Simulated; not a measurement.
# How the smearing shapes the phonons of Ta-Al-Ta stack of (100) layers

Wanted: frequencies of Ta-Al-Ta stack of (100) layers solved wavevector by wavevector at several smearings. The first relaxation steps of the session are not shown, so no cell shown is the starting entry, unless a step says so.

Main program and level: unnamed code; DFT PBEsol, scalar-relativistic, plane waves, PAW; PAW set soft_1.

## (1) The cell after earlier relaxation steps

The cell holds 3 atoms: 2 Ta and 1 Al. Its edges and angles: a = 2.706 Å, b = 2.706 Å, c = 31.900 Å, α = 90.0°, β = 90.0°, γ = 90.0°. Vacuum lies along c.

As a file:

```cif
data_structure
_symmetry_space_group_name_H-M 'P 1'
_symmetry_Int_Tables_number 1
_cell_length_a 2.7064
_cell_length_b 2.7064
_cell_length_c 31.9000
_cell_angle_alpha 90.000
_cell_angle_beta 90.000
_cell_angle_gamma 90.000
_cell_volume 233.65
loop_
_atom_site_label
_atom_site_type_symbol
_atom_site_fract_x
_atom_site_fract_y
_atom_site_fract_z
_atom_site_occupancy
Ta1 Ta 0.00000 0.00000 0.17104 1
Al2 Al 0.50000 0.50000 0.23589 1
Ta3 Ta 0.00000 0.00000 0.30075 1
```

## (2) Tight relaxation

Phonons are second derivatives about the minimum, so the remaining forces must be small: the thresholds are tightened. Earlier relaxation steps are not shown.

input.yaml

```yaml
crystal:
  lattice:
    - [2.7063522793, 0.0, 0.0]
    - [0.0, 2.7063522793, 0.0]
    - [0.0, 0.0, 31.9000003]
  atoms:
    - { symbol: Ta, position: [0.0, 0.0, 0.1710396533] }
    - { symbol: Al, position: [0.5, 0.5, 0.2358934147] }
    - { symbol: Ta, position: [0.0, 0.0, 0.3007471761] }
  periodic: [true, true, false]
kpoints:
  mp_grid: { grid: [12, 12, 1] }
hamiltonian:
  xc: pbesol
  pseudopotentials: { kind: paw, paw: { folder: soft_1 }, xc_functional: pbe }
scf:
  occupations: { method: methfessel_paxton, width: 0.2 }
output:
  forces: true
  stress: true
  eigenvalues: true
relax:
  adjacent_minimum: "off"
  f_tol: 0.001
  max_steps: 60
  cell: { stress_2d_tol: 0.002 }
```

Launch:

```
$ dft run input.yaml --threads 4 --pin off --max-ram 12288MiB --backend cpu --events-out ev --progress --plain --runs-dir out
```

Numbers of over 12 decimals in the logs are rounded to 6 here.

Output:

```text
[the first part of the log is left out]
  E_paw        = -16819.483676  (= ΣΔE_a)
  E_vpaw       = -213.339203  (= ΣTr[D̂ρ^β])
  E_aug_tail   = 0.000198  (compensation charges beyond the density's cutoff)
  E_ewald      = 27177.252467
  E_core_change = 0.446565  (= ΣΔE_core)
  E_smearing   = -0.010119  (= −TS)
  E_closure    = -0.000000  (closes the sum)
  Σ components = -20136.707941   (vs F -20136.707941, Δ=0.00e0)
--- Forces (eV/Å), atoms counted from 1 ---
  atom   1  Ta     0.00000000     0.00000000    -0.00000299
  atom   2  Al     0.00000000     0.00000000     0.00000000
  atom   3  Ta     0.00000000     0.00000000     0.00000299
  max |Σ_I F_I| component: 1.97e-31 eV/Å
--- 2D stress c σ (N/m, compression-positive) ---
        0.000041       0.000000       0.000000
        0.000000       0.000041       0.000000
        0.000000       0.000000       0.000000
  P = ½ c Tr σ = 0.0000 N/m
--- Band table (eV; the first three rows and the last of 28) ---
  k-point 0: bands = ["-72.8331", "-72.8330", "-39.5328", "-39.5182", "-38.6553", "-38.6553", "-38.6549", "-38.6549", "-14.7767", "-11.8479", "-9.6862", "-7.8723", "-7.7920", "-5.9551", "-5.5633", "-5.1688", "-1.9610", "-1.9610", "-1.5464"]
  k-point 1: bands = ["-72.8265", "-72.8264", "-39.5220", "-39.5077", "-38.7508", "-38.7503", "-38.6473", "-38.6469", "-14.6235", "-11.6152", "-9.4812", "-7.6869", "-7.6040", "-5.8501", "-5.5926", "-5.3330", "-2.4411", "-1.9074", "-1.6270"]
  k-point 2: bands = ["-72.8084", "-72.8083", "-39.4925", "-39.4791", "-39.0056", "-39.0048", "-38.6254", "-38.6251", "-14.1868", "-10.9932", "-8.9888", "-7.1132", "-7.1129", "-5.8437", "-5.8306", "-5.4503", "-3.1269", "-1.7614", "-1.6200"]
  k-point 27: bands = ["-72.6369", "-72.6368", "-39.7848", "-39.7848", "-39.7839", "-39.7839", "-39.2207", "-39.2126", "-9.7836", "-9.4895", "-7.9057", "-7.9057", "-6.1971", "-6.1971", "-5.4813", "-2.6083", "-2.0349", "-2.0349", "-1.5282"]
--- Relaxed structure (4 steps of the walk, 4 accepted, 1 SCFs on fresh bases) ---
  F+E_penalty+E_count = -20136.70794127 eV   max|allowed force component| = 2.993e-6 eV/Å   (the final SCF, on the basis selected at the relaxed cell)
  cell:  # Å, volume = 233.7437 Å³
    - [2.706915, 0, 0.0]
    - [0, 2.706915, 0.0]
    - [0.0, 0.0, 31.9000003]
  atoms:
    - { symbol: Ta, position: [0, 0, 0.171091] }
    - { symbol: Al, position: [0.5, 0.5, 0.235893] }
    - { symbol: Ta, position: [0, 0, 0.300696] }
```

Wall time 16 s (4 threads of Arm Neoverse V1, shared host); peak memory 0.57 GiB.

Little changed from the start: no atom moved by 0.005 Å and no cell edge by 0.1 %.

This step gave:

```yaml
metallic_on_mesh: yes
gap_on_the_k_mesh: 0 eV
```

## (3) Wavevectors along a line: Fermi–Dirac smearing of 0.1 eV

The smearing blurs the Fermi surface that screens the phonons; a Fermi–Dirac width is an electronic temperature.

input.yaml

```yaml
crystal:
  lattice:
    - [2.7069152128, 0.0, 0.0]
    - [0.0, 2.7069152128, 0.0]
    - [0.0, 0.0, 31.9000003]
  atoms:
    - { symbol: Ta, position: [0.0, 0.0, 0.171090582] }
    - { symbol: Al, position: [0.5, 0.5, 0.2358934147] }
    - { symbol: Ta, position: [0.0, 0.0, 0.3006962474] }
  periodic: [true, true, false]
kpoints:
  mp_grid: { grid: [16, 16, 1] }
hamiltonian:
  xc: pbesol
  pseudopotentials: { kind: paw, paw: { folder: soft_1 }, xc_functional: pbe }
scf:
  occupations: { method: fermi_dirac, width: 0.1 }
output:
  eigenvalues: true
phonons:
  method: dfpt
  qpoints:
    - [0, 0, 0]
    - [0.0, 0.0625, 0.0]
    - [0.0, 0.1875, 0.0]
    - [0.0, 0.3125, 0.0]
    - [0.0, 0.4375, 0.0]
```

Output:

```text
Warning: crystal.symmetry: narrowed to the stabiliser of the run's FFT grids — unitary ops 16 → 8. A phonons.method: dfpt run fills in the rows of the dynamical matrix that it does not solve by its symmetry operations, which is exact only for operations that map its FFT grids onto themselves: filled in by any other, the frequencies could depend on the order in which like atoms are typed, or, by more than the grids' own error, on where the crystal sits among the grids' points. Excluded: 8 operations. The run can therefore solve more perturbations, solve them on more k-points, or both, and cost more. [rest of the remark cut]
[...]
Crystal: 3 atoms, lattice volume = 233.744 Å³
Basis set: ecut = 420 eV, 4639 PW (Γ), exchange–correlation on 40×40×432 points (8 copies of the dense FFT grid, shifted against one another)
Bands: 19, of which v1, the nominal top of the filled ones, is band 15 counted from 1 (14 counted from 0)
Symmetry: 16 space group operations
k-points: 45 of 256 (irreducible under 8 space group operations)
[...]
SCF iter   1: F=—  HF=-20138.523126 eV  |F-HF|=—  |Δ(HF+E_count)|=         —  Δρ=2.88e-2  dr2=1.06e1  ethr=3.10e-3  ⟨swp⟩=13.3  Hψ=7523  notcnv=0
[...]
SCF iter  11: F=-20136.772087 eV  HF=-20136.772087 eV  |F-HF|=1.31e-9  |Δ(HF+E_count)|=   8.54e-9  Δρ=8.46e-8  dr2=9.26e-12  ethr=1.00e-12  ⟨swp⟩=12.6  Hψ=8606  notcnv=0
SCF 1 converged in 11 iterations: F = -20136.772087 eV  dr2 = 9.26e-12
[...]
NSCF: frozen V_eff on 45 k-points
WARN: eigensolver did not converge (k=1): 1 band(s) unlocked after 2 eigensolves, warm-restarted (20 sweeps on the last) at ethr=1.16e-12 eV (storage-precision floor; scheduled 1.00e-12 eV) (lowest unlocked band 18, counted from 0; max residual 2.14e-3 eV among the unlocked bands, 2.14e-3 eV over every band; other slots of this pass that fall short are told together in one closing line; warning suppressed until the next SCF loop or pass starts)
WARN: eigensolver did not converge in 8 slots of this pass, the one above among them; of largest residual over every band (k=1): 1 band(s) unlocked (lowest unlocked band 18, counted from 0; max residual 2.14e-3 eV among the unlocked bands, 2.14e-3 eV over every band); of lowest unlocked band (k=1): band 18
[...]
DFPT response loops at q = (0, 0, 0) (fractional): preconditioner auto → none (partly filled bands, converged f_vac=0.708); β = 0.50; Broyden in place of MSR1
[...]
SCF converged after 11 iterations
Free energy (F): -20136.772087 eV
[...]
Internal energy: -20136.642564 eV  (E = F + TS)
E sigma→0 (E₀):  -20136.707325 eV
Entropy (-TS):   -0.129523 eV (-43.174 meV/atom)
Fermi energy:    -5.259706 eV
[...]
--- Band table (eV; the first three rows and the last of 45) ---
  k-point 0: bands = [... 11 lower, -7.8473, -7.7669, -5.9416, -5.5518, -5.1507, -1.9463, -1.9463, -1.5323]
  k-point 1: bands = [... 11 lower, -7.7438, -7.6602, -5.8819, -5.5645, -5.2446, -2.2392, -1.9159, -1.5863]
  k-point 2: bands = [... 11 lower, -7.4225, -7.3579, -5.7220, -5.6571, -5.4890, -2.8172, -1.8289, -1.6416]
  k-point 44: bands = [... 11 lower, -7.8864, -6.1790, -6.1790, -5.4734, -2.6022, -2.0182, -2.0182, -1.4985]
--- Phonons (Γ-DFPT): 6 representative perturbations + reference (Σ response iterations 34) ---
  ASR residual: 8.902e-4 → 0.000e0 eV/Å²; symmetrization residual: 2.950e-6 eV/Å²
  The last average, over the group as it would stand without the narrowing to the FFT grids, took up to 1.156e-7 eV/Å² of the zone centre's force constants
  ASR residual per site (eV/Å²): 8.90e-4 3.87e-5 8.90e-4
  Γ frequencies (cm⁻¹): 0.00 0.00 0.00 68.74 68.74 86.93 227.98 227.98 334.20
  non-analytic LO–TO correction: not included (Born effective charges unavailable; polar crystals: no LO–TO splitting at Γ)
--- Phonons (arbitrary-q DFPT): 5 explicit q-points ---
  q = [0, 0, 0] (of the zone-centre solve; hermiticity 5.72e-7, symmetrization 1.38e-13, taken by the last average 1.12e-8): -0.00 0.00 0.00 68.74 68.74 86.93 227.98 227.98 334.20
  q = [0, 0.0625, 0] (9 solved perturbations on 144 of 256 k-point pairs; hermiticity 2.87e-7, symmetrization 2.78e-9, taken by the last average 2.77e-8): -10.82 8.27 35.96 67.78 77.44 85.97 227.35 234.06 335.07
[...]
sum rule: each row above includes the acoustic sum rule's correction from the zone centre's row sums; it moved no ω² by more than (1.16 cm⁻¹)²
```

Run time: 14 min. Hardware: 4 threads; peak memory 1.7 GiB; 55 min of CPU time.

In the SCF lines HF is the Harris–Foulkes energy and dr2 the Hartree energy of the density residual, in eV; the loop may stop once dr2 is under the threshold and the program's other checks hold. Hψ counts applications of the Hamiltonian.

Each wavevector solved by linear response. Table of frequency by |q| along the line; 7 of 9 lines:

```tsv
|q| along the line (Å⁻¹)	mode 1 (cm⁻¹)	mode 2 (cm⁻¹)	mode 3 (cm⁻¹)	mode 4 (cm⁻¹)	mode 5 (cm⁻¹)	mode 6 (cm⁻¹)	mode 7 (cm⁻¹)
0.000	0	0	0	68.7	68.7	86.9	228
0.145	-10.8	8.27	36.0	67.8	77.4	86.0	227
0.435	-22.9	46.2	60.7	64.5	111	114	223
0.725	-32.0	35.8	58.7	81.0	144	150	220
1.016	-50.0	22.0	53.7	92.5	175	184	218
```

## (4) Wavevectors along a line: Fermi–Dirac smearing of 0.25 eV

The smearing blurs the Fermi surface that screens the phonons; a Fermi–Dirac width is an electronic temperature.

input.yaml, as its differences from that of step 3:

```diff
@@ -16,3 +16,3 @@
 scf:
-  occupations: { method: fermi_dirac, width: 0.1 }
+  occupations: { method: fermi_dirac, width: 0.25 }
 output:
```

Wider smearing eases the sum over k-points of a metal but moves the result away from its zero-temperature value.

Output:

```text
[...]
band count auto-derived: 22 (N_el = 29.0; filled up to band 15; 19 by the electrons, moments and atoms)
[...]
Crystal: 3 atoms, lattice volume = 233.744 Å³
Basis set: ecut = 420 eV, 4639 PW (Γ), exchange–correlation on 40×40×432 points (8 copies of the dense FFT grid, shifted against one another)
Bands: 22, of which v1, the nominal top of the filled ones, is band 15 counted from 1 (14 counted from 0)
Symmetry: 16 space group operations
k-points: 45 of 256 (irreducible under 8 space group operations)
[...]
SCF iter   1: F=—  HF=-20138.739621 eV  |F-HF|=—  |Δ(HF+E_count)|=         —  Δρ=2.80e-2  dr2=1.00e1  ethr=3.10e-3  ⟨swp⟩=13.7  Hψ=8705  notcnv=0
[...]
SCF iter  11: F=-20137.056396 eV  HF=-20137.056396 eV  |F-HF|=2.36e-10  |Δ(HF+E_count)|=  3.27e-11  Δρ=3.87e-8  dr2=3.93e-12  ethr=1.00e-12  ⟨swp⟩=17.1  Hψ=8985  notcnv=0
SCF 1 converged in 11 iterations: F = -20137.056396 eV  dr2 = 3.93e-12
[...]
SCF converged after 11 iterations
Free energy (F): -20137.056396 eV
[...]
Internal energy: -20136.440706 eV  (E = F + TS)
E sigma→0 (E₀):  -20136.748551 eV
Entropy (-TS):   -0.615690 eV (-205.230 meV/atom)
Fermi energy:    -5.128353 eV
[...]
--- Band table (eV; the first three rows and the last of 45) ---
  k-point 0: bands = [... 11 lower, -7.7610, -7.6808, -5.8617, -5.5019, -5.0946, -1.8580 (-1.8580°), -1.8580 (-1.8580°), -1.4444 (-1.4444°), ... 3 higher]
  k-point 1: bands = [... 11 lower, -7.6576, -7.5741, -5.8009, -5.5131, -5.1880, -2.1537, -1.8275 (-1.8275°), -1.5033 (-1.5033°), ... 3 higher]
  k-point 2: bands = [... 11 lower, -7.3363, -7.2716, -5.6350, -5.6001, -5.4345, -2.7383, -1.7403, -1.5670 (-1.5670°), ... 3 higher]
  k-point 44: bands = [... 11 lower, -7.7982, -6.0936, -6.0936, -5.3865, -2.5216, -1.9440, -1.9440, -1.4160, ... 3 higher]
  ° read free of the cell's end (the report's vacuum.weakly_bound_levels)
[...]
ASR residual: 2.128e-3 → 0.000e0 eV/Å²; symmetrization residual: 3.089e-6 eV/Å²
[...]
ASR residual per site (eV/Å²): 2.13e-3 3.68e-5 2.13e-3
  Γ frequencies (cm⁻¹): 0.00 0.00 0.00 67.05 67.05 87.13 227.37 227.37 336.95
[...]
--- Phonons (arbitrary-q DFPT): 5 explicit q-points ---
[...]
```

Wall time 16 min (4 threads); peak memory 1.8 GiB; 63 min of CPU time.

Each wavevector solved by linear response. Table of frequency by |q| along the line; 7 of 9 lines:

```tsv
|q| along the line (Å⁻¹)	mode 1 (cm⁻¹)	mode 2 (cm⁻¹)	mode 3 (cm⁻¹)	mode 4 (cm⁻¹)	mode 5 (cm⁻¹)	mode 6 (cm⁻¹)	mode 7 (cm⁻¹)
0.000	0	0	0	67.0	67.0	87.1	227
0.145	-9.74	8.36	37.4	66	76.4	86.9	227
0.435	-22.2	47.5	59.2	69.3	115	116	224
0.725	-30.8	45.7	66.7	83.3	150	158	220
1.016	-37.1	34.3	66.3	102	176	186	218
```

Against step 3 (now smearing width 0.25 eV), the free energy moves by -94.8 meV an atom.

(Continued in part 2 of 2.)

[Logs are printed without paths, hosts, clocks, repeated set-up lines and the standing remarks that a program may print on its own settings, such as how far it seeks lower states.]

[Hosts, paths, dates, database ids (printed as entryN), source tags and the programs' standing remarks are cut or masked in the printed files.]
